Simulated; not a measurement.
## A low-energy model for SrCrO3 (Pm-3m): bands, U and J

Aim: U, U′ and J for the Cr d shell of SrCrO3 (Pm-3m).

Calculated with an electronic-structure code; non-magnetic LDA, then constrained RPA, plane waves, PAW.

### Step 1. Set-up

Symmetry: Pm-3m, No. 221, cubic system. The conventional cell has a = 3.820 Å, b = 3.820 Å, c = 3.820 Å, α = 90.00°, β = 90.00°, γ = 90.00°. Nearest to Sr lie 12 O at 2.70 Å. Cr has 6 O at 1.91 Å nearest. Nearest to O lie 2 Cr at 1.91 Å and 4 Sr at 2.70 Å. Farther neighbours and most contacts between anions are not listed.

 The program's search for lower electronic states was switched off, so nothing shows that the state found is the lowest. The default PAW set here is soft_2. Its files were made with PBE.

### Step 2. LDA bands and orbital weights

This step: DFT, LDA, plane waves, PAW.

input.yaml reads:

```yaml
crystal:
  lattice:
    - [0.0, -3.82, 0.0]
    - [0.0, 0.0, 3.82]
    - [-3.82, 0.0, 0.0]
  atoms:
    - { symbol: Sr, position: [0.0, 0.0, 0.0] }
    - { symbol: Cr, position: [0.5, 0.5, 0.5] }
    - { symbol: O, position: [0.5, 0.5, 0.0] }
    - { symbol: O, position: [0.5, 0.0, 0.5] }
    - { symbol: O, position: [0.0, 0.5, 0.5] }
kpoints:
  mp_grid: { grid: [8, 8, 8] }
  band_path:
    path:
      - [[0.0, 0.0, 0.0], [0.0, 0.5, 0.0], [0.5, 0.5, 0.0], [0.0, 0.0, 0.0], [0.5, 0.5, 0.5], [0.0, 0.5, 0.0]]
      - [[0.5, 0.5, 0.5], [0.5, 0.5, 0.0]]
    npoints: 10
hamiltonian:
  xc: lda
scf:
  occupations: { method: gaussian, width: 0.08 }
  n_extra_bands: 19
  max_iter: 150
  lower_state_search: "off"
output:
  eigenvalues: true
  fatbands: true
  write_density: true
  write_potential: true
  elf: true
  volumetric_format: npy
```

Run with:

```console
dft run input.yaml --threads 16 --pin off --max-ram 36864MiB --backend cpu --events-out ev --progress --plain --runs-dir out
```

Numbers of over 12 decimals in the logs are rounded to 6 here.

The log of the run:

```text
scf.n_extra_bands = 19 over 21 filled bands (N_el = 42.0): the run solves 40 bands
Engine: dft, x86_64-unknown-linux-gnu
Pseudopotentials: kind: paw
Pseudopotential: Sr, paw, valence charge 10, recommended cutoff 420 eV (normal), Sr.paw
Pseudopotential: Cr, paw, valence charge 14, recommended cutoff 420 eV (normal), Cr.paw
Pseudopotential: O, paw, valence charge 6, recommended cutoff 420 eV (normal), O.paw
Functional definition: SPW92
  exchange = slater_x
  correlation = pw_c
Crystal: 5 atoms, lattice volume = 55.743 Å³
Basis set: ecut = 420 eV, 1045 PW (Γ)
Bands: 40, of which v1, the nominal top of the filled ones, is band 21 counted from 1 (20 counted from 0)
Symmetry: 48 space group operations
Space group: Pm-3m (ITA 221), of the structure as read, at distance tolerance 3.8e-5 Å
k-points: 35 of 512
Non-local potential: Sr, projectors of the file, l = 0: 3, l = 1: 2, l = 2: 2
Non-local potential: Cr, projectors of the file, l = 0: 3, l = 1: 2, l = 2: 3, l = 3: 1
Non-local potential: O, projectors of the file, l = 0: 2, l = 1: 2, l = 2: 1
PAW form: soft (Blöchl's): semilocal exchange-correlation on the pseudo side does not see the compensation charge
PAW frozen core: Sr, regenerated for the run's functional, and the local potential with it (the file was generated under x = pbe(κ = 0.804, μ = 0.219515), c = pbe(β = 0.066725))
PAW frozen core: Cr, regenerated for the run's functional, and the local potential with it (the file was generated under x = pbe(κ = 0.804, μ = 0.219515), c = pbe(β = 0.066725))
PAW frozen core: O, regenerated for the run's functional, and the local potential with it (the file was generated under x = pbe(κ = 0.804, μ = 0.219515), c = pbe(β = 0.066725))
PAW one-centre angular grid: Sr, 110 points (default); XC on 64 Gauss nodes
PAW one-centre angular grid: Cr, 590 points (default); XC on 64 Gauss nodes
PAW one-centre angular grid: O, 110 points (default); XC on 64 Gauss nodes
Initial density: superposition of atomic densities (neutral atoms: chi_scale 0, normalization atom), corrected by the library's trained network
Initial wavefunctions: pseudopotential atomic-orbital guess
Functional: x = slater, c = lda
SCF iter   1: F=—  HF=-8438.134957 eV  |F-HF|=—  |Δ(HF+E_count)|=         —  Δρ=1.88e-2  dr2=1.71e-1  ethr=1.77e-3  ⟨swp⟩=7.5  Hψ=6905  notcnv=0  defer=246
preconditioner: auto → Kerker (q_TF=auto, 2.603 Å⁻¹)  [metal: Δε(μ)=0.087 eV  Ē_g=18.926 eV  σ=0.080 eV  W_gap=0.49  n_scr=18 (ndim 8)  ℏωp=28.1 eV  f_vac=0.000  D(μ)=1.58/eV (n_scr^D=6)]
SCF iter   2: F=—  HF=-8438.104635 eV  |F-HF|=—  |Δ(HF+E_count)|=   3.03e-2  Δρ=1.04e-2  dr2=5.99e-2  ethr=4.07e-4  ⟨swp⟩=2.0  Hψ=1876  notcnv=0  defer=333
preconditioner: auto → Resta (q_TF=auto, 2.603 Å⁻¹)  ε∞=3.2  [insulator: Δε(μ)=0.094 eV  Ē_g=18.965 eV  σ=0.080 eV  W_gap=0.52  n_scr=18 (ndim 8)  ℏωp=28.1 eV  f_vac=0.000  D(μ)=1.50/eV (n_scr^D=6)  ε∞_Penn≈3.2]
SCF iter   3: F=—  HF=-8438.091330 eV  |F-HF|=—  |Δ(HF+E_count)|=   1.33e-2  Δρ=1.40e-3  dr2=3.76e-4  ethr=1.43e-4  ⟨swp⟩=2.0  Hψ=1519  notcnv=0  defer=333
SCF iter   4: F=—  HF=-8438.091238 eV  |F-HF|=—  |Δ(HF+E_count)|=   9.19e-5  Δρ=3.50e-4  dr2=7.47e-5  ethr=8.95e-7  ⟨swp⟩=2.1  Hψ=1574  notcnv=0  defer=333
SCF iter   5: F=—  HF=-8438.091227 eV  |F-HF|=—  |Δ(HF+E_count)|=   1.14e-5  Δρ=4.35e-5  dr2=1.26e-6  ethr=1.78e-7  ⟨swp⟩=1.8  Hψ=1228  notcnv=0  defer=333
SCF iter   6: F=-8438.091227 eV  HF=-8438.091227 eV  |F-HF|=2.67e-8  |Δ(HF+E_count)|=   1.55e-8  Δρ=1.08e-5  dr2=6.80e-8  ethr=2.38e-10  ⟨swp⟩=11.6  Hψ=7526  notcnv=0
SCF 1 converged in 6 iterations: F = -8438.091227 eV  dr2 = 6.80e-8
  greatest PAW one-centre occupation: 1.000 electrons in one spin orbital (limit 2), on the Cr atom at site 1 (counted from 0), in its partial waves of l = 0
NSCF: frozen V_eff on 62 k-points
SCF converged after 6 iterations
Free energy (F): -8438.091227 eV
Harris-Foulkes:  -8438.091227 eV  (|F-HF|=2.67e-8)
Internal energy: -8438.086788 eV  (E = F + TS)
E sigma→0 (E₀):  -8438.089008 eV
Entropy (-TS):   -0.004439 eV (-0.888 meV/atom)
Fermi energy:    11.838399 eV
--- Per-component energies (eV) ---
  E_band       = -264.489965
  E_kinetic    = 1108.493746
  E_local      = -3142.629365  (includes V_loc(G=0)·N_el)
  E_nonlocal   = 435.232674
  E_hartree    = 1170.705559
  E_xc         = -528.722356
  E_vxc        = -620.650665  (∫ρ·V_xc dr)
  E_paw        = -4174.932702  (= ΣΔE_a)
  E_vpaw       = -386.357956  (= ΣTr[D̂ρ^β])
  E_aug_tail   = 0.008101  (compensation charges beyond the density's cutoff)
  E_ewald      = -3307.192468
  E_core_change = 0.950025  (= ΣΔE_core)
  E_smearing   = -0.004439  (= −TS)
  E_closure    = 0.000000  (closes the sum)
  Σ components = -8438.091227   (vs F -8438.091227, Δ=0.00e0)
--- Band table (eV; the first three rows and the last of 35) ---
  k-point 0: bands = [... 17 lower, 9.7761, 9.7761, 9.7761, 10.4584, 10.4584, 10.4584, 12.3689, 12.3689, ... 15 higher]
  k-point 1: bands = [... 17 lower, 9.2521, 9.6050, 9.6050, 10.4711, 10.9356, 10.9356, 12.3722, 12.9151, ... 15 higher]
  k-point 2: bands = [... 17 lower, 8.4611, 9.4376, 9.4376, 10.5023, 11.6490, 11.6490, 12.3785, 13.8042, ... 15 higher]
  k-point 34: bands = [... 17 lower, 10.1997, 10.1997, 10.1997, 12.8332, 12.8332, 12.8332, 16.5903, 16.5903, ... 15 higher]
```

Wall time 0.95 s (16 threads of Intel Xeon 6975P-C (Granite Rapids), shared host); peak memory 0.52 GiB; 7.8 s of CPU time.

Reading the cycles: dr2 is the Hartree energy of the density residual (eV), the measure of convergence; HF is the Harris–Foulkes estimate of the energy, which meets the free energy F at convergence.

The electronic bands at the labelled points (eV, zero at the Fermi level):

```
    point  band 18  band 19  band 20  band 21  band 22  band 23  band 24  band 25
        Γ    -2.06    -2.06    -2.06    -1.38    -1.38    -1.38     0.53     0.53
  halfway    -3.38    -2.40    -2.40    -1.34    -0.19    -0.19     0.54     1.97
        X    -3.79    -2.56    -2.56    -1.29     0.55     0.55     0.55     2.84
  halfway    -3.48    -3.21    -2.36    -0.22     0.52     0.54     1.33     3.75
        M    -3.25    -3.25    -1.73     0.50     0.50     0.74     1.56     4.75
  halfway    -3.15    -3.07    -2.43    -0.26    -0.15     0.02     1.22     2.87
        Γ    -2.06    -2.06    -2.06    -1.38    -1.38    -1.38     0.53     0.53
  halfway    -2.65    -2.65    -2.30     0.04     0.15     0.15     2.85     2.85
        R    -1.64    -1.64    -1.64     0.99     0.99     0.99     4.75     4.75
  halfway    -2.68    -2.51    -2.23     0.20     0.60     0.65     2.81     3.97
        X    -3.79    -2.56    -2.56    -1.29     0.55     0.55     0.55     2.84
jump to R    -1.64    -1.64    -1.64     0.99     0.99     0.99     4.75     4.75
  halfway    -2.36    -2.36    -1.69     0.71     0.71     0.86     3.29     4.75
        M    -3.25    -3.25    -1.73     0.50     0.50     0.74     1.56     4.75
```

Of the projections kept (Cr 3d, O 2p), the largest for each band there; the rest of the weight can lie on other orbitals:

| point | band 18 | band 19 | band 20 | band 21 | band 22 | band 23 | band 24 | band 25 |
| --- | --- | --- | --- | --- | --- | --- | --- | --- |
| Γ | O 2p 0.98 | O 2p 0.98 | O 2p 0.98 | Cr 3d 0.99 | Cr 3d 0.99 | Cr 3d 0.99 | Cr 3d 0.80 | Cr 3d 0.80 |
| X | O 2p 0.93 | O 2p 0.98 | O 2p 0.98 | Cr 3d 1.00 | Cr 3d 0.83 | Cr 3d 0.65 | Cr 3d 0.65 | Cr 3d 0.61 |
| M | O 2p 0.95 | O 2p 0.95 | O 2p 0.99 | Cr 3d 0.68 | Cr 3d 0.68 | Cr 3d 0.66 | Cr 3d 0.73 | Cr 3d 0.53 |
| Γ | O 2p 0.98 | O 2p 0.98 | O 2p 0.98 | Cr 3d 0.99 | Cr 3d 0.99 | Cr 3d 0.99 | Cr 3d 0.80 | Cr 3d 0.80 |
| R | O 2p 1.00 | O 2p 1.00 | O 2p 1.00 | Cr 3d 0.63 | Cr 3d 0.63 | Cr 3d 0.63 | Cr 3d 0.53 | Cr 3d 0.53 |
| X | O 2p 0.93 | O 2p 0.98 | O 2p 0.98 | Cr 3d 1.00 | Cr 3d 0.83 | Cr 3d 0.65 | Cr 3d 0.65 | Cr 3d 0.61 |

Valence density in the ac plane at fractional y = 0.500, with atoms of Cr and O within 0.2 Å of it. It is the smooth field of the valence electrons, not physical close to the nuclei.

Ten steps, logarithmic in the rise over the least value, from '0' (0 e/Å³) to '9' (20 e/Å³), each cell a mean:
```
00013567642100
00012455532000
11011233321001
22111233321122
54322466532234
76433689853356
77534799963357
76434789863356
55322577642245
33211244321123
11111233321111
00012345431000
00013567642100
00013577752100
```
Columns run along a (3.8 Å), rows up along c (3.8 Å). Atoms in or near the plane, at fractional coordinates: Cr at (0.50, 0.50), O at (0.50, 0.00), O at (0.00, 0.50).

ELF in the ac plane at fractional y = 0.500, with atoms of Cr and O within 0.2 Å of it. It is the smooth field of the valence electrons, not physical close to the nuclei.

Ten even steps from '0' (0.02) to '9' (0.94), each cell a mean:
```
00147865786300
00025888874100
32112455542013
76311111111246
88621345421478
67732689841587
36842799951585
57842699841586
88731467631488
87411122211257
53111344321124
10014788763101
00037876786200
00158853687300
```
Columns run along a (3.8 Å), rows up along c (3.8 Å). Atoms in or near the plane, at fractional coordinates: Cr at (0.50, 0.50), O at (0.50, 0.00), O at (0.00, 0.50).

### Step 3. Constrained RPA: Cr d, bands v1 to c4, 4×4×4 mesh, medium accuracy

Constrained RPA screens the interaction with every transition except those inside the target bands, which a later many-body model would treat itself.

This step: constrained RPA on LDA, plane waves, PAW.

input.yaml, the sections that differ from step 2:

```yaml
kpoints:
  mp_grid: { grid: [8, 8, 8] }
output:
  crpa:
    kmesh: [4, 4, 4]
    target_bands: [v1, c4]
    projections: [{ species: Cr, l: d, shell: 3 }]
  local_orbitals:
    kmesh: [8, 8, 8]
    orbitals: [{ species: Cr, l: d, shell: 3 }]
    window: { bands: [v1, c4] }
    seedname: lo
# crystal, hamiltonian, scf: as in step 2
```

The log of the run:

```text
[...]
Crystal: 5 atoms, lattice volume = 55.743 Å³
Basis set: ecut = 420 eV, 1045 PW (Γ)
Bands: 40, of which v1, the nominal top of the filled ones, is band 21 counted from 1 (20 counted from 0)
Symmetry: 48 space group operations
[...]
k-points: 35 of 512
[...]
SCF iter   1: F=—  HF=-8438.134961 eV  |F-HF|=—  |Δ(HF+E_count)|=         —  Δρ=1.88e-2  dr2=1.71e-1  ethr=1.77e-3  ⟨swp⟩=7.5  Hψ=6905  notcnv=0  defer=246
[...]
SCF iter   6: F=-8438.091227 eV  HF=-8438.091227 eV  |F-HF|=2.67e-8  |Δ(HF+E_count)|=   1.57e-8  Δρ=1.08e-5  dr2=6.80e-8  ethr=2.38e-10  ⟨swp⟩=11.7  Hψ=7517  notcnv=0
SCF 1 converged in 6 iterations: F = -8438.091227 eV  dr2 = 6.80e-8
[...]
NSCF: frozen V_eff on 38 k-points
[...]
cRPA screening: q 1/64
cRPA screening: q 2/64
cRPA screening: q 8/64 (q-point 3)
cRPA screening: q 11/64 (q-point 6)
cRPA screening: q 23/64 (q-point 7)
cRPA screening: q 35/64 (q-point 11)
cRPA screening: q 38/64 (q-point 22)
cRPA screening: q 46/64 (q-point 23)
cRPA screening: q 58/64 (q-point 27)
cRPA screening: q 64/64 (q-point 43)
SCF converged after 6 iterations
Free energy (F): -8438.091227 eV
[...]
Internal energy: -8438.086788 eV  (E = F + TS)
E sigma→0 (E₀):  -8438.089008 eV
Entropy (-TS):   -0.004439 eV (-0.888 meV/atom)
Fermi energy:    11.838399 eV
[...]
--- Band table (eV; the first three rows and the last of 35) ---
  k-point 0: bands = [... 17 lower, 9.7761, 9.7761, 9.7761, 10.4584, 10.4584, 10.4584, 12.3689, 12.3689, ... 15 higher]
  k-point 1: bands = [... 17 lower, 9.2521, 9.6050, 9.6050, 10.4711, 10.9356, 10.9356, 12.3722, 12.9151, ... 15 higher]
  k-point 2: bands = [... 17 lower, 8.4611, 9.4376, 9.4376, 10.5023, 11.6490, 11.6490, 12.3785, 13.8042, ... 15 higher]
  k-point 34: bands = [... 17 lower, 10.1997, 10.1997, 10.1997, 12.8332, 12.8332, 12.8332, 16.5903, 16.5903, ... 15 higher]
--- cRPA (band scheme, projected local orbitals): target bands 21..25 (1-based), 5 Wannier function(s), 4×4×4 mesh, 50 bands' worth read of 55 solved, ecut_chi 136.0 eV, v(q+G=0) probe_charge, pair densities all_electron ---
  bands read: the sum over 50 bands ends inside a degenerate multiplet in 7 slots, whose members it reads at an even weight; the widest, k=42: bands 49 to 51 (counted from 1) at 2/3 each
  χ-basis size per q: N_G = 192..211
  window electrons = 2.0000, filled by tetrahedron_uncorrected; constrained ε̄⁻¹(q = 0, 0) head = 0.146621; min gauge Gram eig = 0.5297
  Kanamori averages over each shell's own Wannier functions (sites counted from 0, functions from 1):
    Site 1, 3D, 5 of 5 d orbitals (Wannier functions 1, 2, 3, 4, 5; wannier90's mr 1, 2, 3, 4, 5):
      screened: U = 2.9919 eV, U' = 2.1620 eV, J = 0.3951 eV
      screened d-shell averages: U_bar = F0 = 2.3280 eV, J_bar = 0.5611 eV
      screened, to within: U = 5.3e-3 eV, U' = 5.3e-3 eV, J = 5.3e-4 eV
      screened d-shell averages, to within: U_bar = 4.3e-3 eV, J_bar = 7.8e-4 eV
      bare: V = 16.7955 eV, V' = 15.6204 eV, J = 0.5330 eV
      bare d-shell averages: V_bar = F0 = 15.8554 eV, J_bar = 0.7680 eV
  Hermiticity witness max|P − P†| over intra, direct and exchange elements: 1.24e-14 eV (screened), 1.78e-15 eV (bare)
  Reality witness max|Im| over intra, direct and exchange elements: 7.05e-18 eV (screened), 1.07e-17 eV (bare)
```

Wall time 15 s (16 threads); peak memory 0.8 GiB.

This step gave:

```
U                                                 : 2.992 eV
U prime (inter-orbital)                           : 2.162 eV
J                                                 : 0.3951 eV
bare V                                            : 16.80 eV
bare J                                            : 0.5330 eV
stated bound on U                                 : 0.005264 eV
U over bare V                                     : 0.1781
electrons in the window                           : 2.000
head of the constrained inverse dielectric matrix : 0.1466
least eigenvalue of the projection's overlap      : 0.5297
target functions                                  : 5
bands in the sums                                 : 50
r.m.s. miss of the model bands                    : 0.003060 eV
width of the target bands                         : 6.132 eV
weight of the projected orbitals in the window    : 0.6914
```

On the Cr d shell, screening brings the on-site interaction from 16.8 eV down to U = 2.99 eV.

Kanamori averages over each shell's functions. Crpa shells, by row:

| site | element | shell | orbitals | U (eV) | U' (eV) | J (eV) | bare V (eV) | bare V' (eV) | bare J (eV) | bound on U (eV) |
| --- | --- | --- | --- | --- | --- | --- | --- | --- | --- | --- |
| 2 | Cr | 3D | 5 | 2.992 | 2.162 | 0.3951 | 16.8 | 15.62 | 0.533 | 0.005264 |

Density-density elements U_iijj, eV. U matrix, by row:

| orbital | Cr2 dz2 | Cr2 dxz | Cr2 dyz | Cr2 dx2-y2 | Cr2 dxy |
| --- | --- | --- | --- | --- | --- |
| Cr2 dz2 | 3.084 | 2.322 | 2.322 | 2.082 | 2.014 |
| Cr2 dxz | 2.322 | 2.93 | 2.074 | 2.116 | 2.074 |
| Cr2 dyz | 2.322 | 2.074 | 2.93 | 2.116 | 2.074 |
| Cr2 dx2-y2 | 2.082 | 2.116 | 2.116 | 3.084 | 2.425 |
| Cr2 dxy | 2.014 | 2.074 | 2.074 | 2.425 | 2.93 |

Exchange elements U_ijji, eV. J matrix, by row:

| orbital | Cr2 dz2 | Cr2 dxz | Cr2 dyz | Cr2 dx2-y2 | Cr2 dxy |
| --- | --- | --- | --- | --- | --- |
| Cr2 dz2 | - | 0.326 | 0.326 | 0.501 | 0.458 |
| Cr2 dxz | 0.326 | - | 0.41 | 0.414 | 0.41 |
| Cr2 dyz | 0.326 | 0.41 | - | 0.414 | 0.41 |
| Cr2 dx2-y2 | 0.501 | 0.414 | 0.414 | - | 0.282 |
| Cr2 dxy | 0.458 | 0.41 | 0.41 | 0.282 | - |

Projected local orbitals of the target window. The electronic bands at the labelled points (eV, zero at the Fermi level; # counts the bands kept):

| point | #1 | #2 | #3 | #4 | #5 |
| --- | --- | --- | --- | --- | --- |
| Γ | -1.38 | -1.38 | -1.38 | 0.53 | 0.53 |
| halfway | -1.34 | -0.19 | -0.19 | 0.54 | 1.97 |
| X | -1.29 | 0.55 | 0.55 | 0.55 | 2.84 |
| halfway | -0.22 | 0.52 | 0.54 | 1.33 | 3.75 |
| M | 0.50 | 0.50 | 0.74 | 1.56 | 4.75 |
| halfway | -0.26 | -0.15 | 0.02 | 1.22 | 2.87 |
| Γ | -1.38 | -1.38 | -1.38 | 0.53 | 0.53 |
| halfway | 0.04 | 0.15 | 0.15 | 2.85 | 2.85 |
| R | 0.99 | 0.99 | 0.99 | 4.75 | 4.75 |
| halfway | 0.20 | 0.60 | 0.65 | 2.81 | 3.97 |
| X | -1.29 | 0.55 | 0.55 | 0.55 | 2.84 |
| jump to R | 0.99 | 0.99 | 0.99 | 4.75 | 4.75 |
| halfway | 0.71 | 0.71 | 0.86 | 3.29 | 4.75 |
| M | 0.50 | 0.50 | 0.74 | 1.56 | 4.75 |

The same for Kohn-Sham, solved directly:

```csv
point,#1,#2,#3,#4,#5
Γ,-1.38,-1.38,-1.38,0.53,0.53
X,-1.29,0.55,0.55,0.55,2.84
M,0.50,0.50,0.74,1.56,4.75
Γ,-1.38,-1.38,-1.38,0.53,0.53
R,0.99,0.99,0.99,4.75,4.75
X,-1.29,0.55,0.55,0.55,2.84
R,0.99,0.99,0.99,4.75,4.75
M,0.50,0.50,0.74,1.56,4.75
```

The first set of electronic bands as a text plot (rows in eV):

```
    4.6 |             ***                    *****        *******
    4.4 |            *   *                  *    **
    4.1 |           *                              *       *
    3.9 |                 *                *      * *       *
    3.6 |                                            *
    3.3 |          *       **            **        *  *      *
    3.1 |         *                                    *
    2.8 |      ***           *          *           *   **
    2.6 |     *
    2.3 |    *                *        *             *        *
    2.1 |   *
    1.8 |                                                      *
    1.6 |            ******    *     **               *         *
    1.3 |  *       **      ***
    1.0 |         *           * *   *        ****      *  **
    0.8 | *           ***      *** *        *    ***    *  ******
    0.5 |******************      **      ***       *******    ***
    0.3 |     *      **  ****            **         *
    0.0 |    *      *      ***          *
   -0.2 |   *                **        *             *
   -0.5 |          *          **     **               *
   -0.7 |  *      *            *    ***                *
   -1.0 | *                     *   *
   -1.3 |*********               ***                    **
         Γ      X      M          Γ            R        X|R     M
```

Onsite levels, by row:

```csv
orbital,level less Fermi level (eV)
Cr2 dz2,2.661
Cr2 dxz,0.1732
Cr2 dyz,0.1732
Cr2 dx2-y2,2.661
Cr2 dxy,0.1732
```

Largest distinct elements between sites. Hoppings, by row:

```
      from          to     cell  distance (Å)   t (eV)
   Cr2 dz2     Cr2 dz2    0 1 0          3.82  -0.6801
Cr2 dx2-y2  Cr2 dx2-y2    0 0 1          3.82  -0.5095
Cr2 dx2-y2     Cr2 dz2    0 0 1          3.82   0.2954
   Cr2 dxy     Cr2 dxy   0 0 -1          3.82   -0.237
   Cr2 dz2     Cr2 dz2   -1 0 0          3.82  -0.1684
   Cr2 dyz     Cr2 dyz   -1 1 0         5.402  -0.0897
   Cr2 dz2     Cr2 dz2    0 2 0          7.64  -0.0607
Cr2 dx2-y2  Cr2 dx2-y2    2 0 0          7.64  -0.0454
Cr2 dx2-y2  Cr2 dx2-y2   1 0 -1         5.402   0.0432
   Cr2 dxy     Cr2 dz2  -1 0 -1         5.402   -0.034
   Cr2 dxz  Cr2 dx2-y2  0 -1 -1         5.402  -0.0294
   Cr2 dz2     Cr2 dz2    0 1 1         5.402   0.0283
```

[end of part 1 of 2]

[Paths, hosts, dates, memory and timing lines, banners, echoed tables and standing remarks are left out of the program output.]

[Logs are printed without paths, hosts, clocks, repeated set-up lines and the standing remarks that a program may print on its own settings, such as how far it seeks lower states.]

[Runs of the session that timed out or met a known fault of the program may be left out.]

[Hosts, paths, dates, database ids (printed as entryN), source tags and the programs' standing remarks are cut or masked in the printed files.]
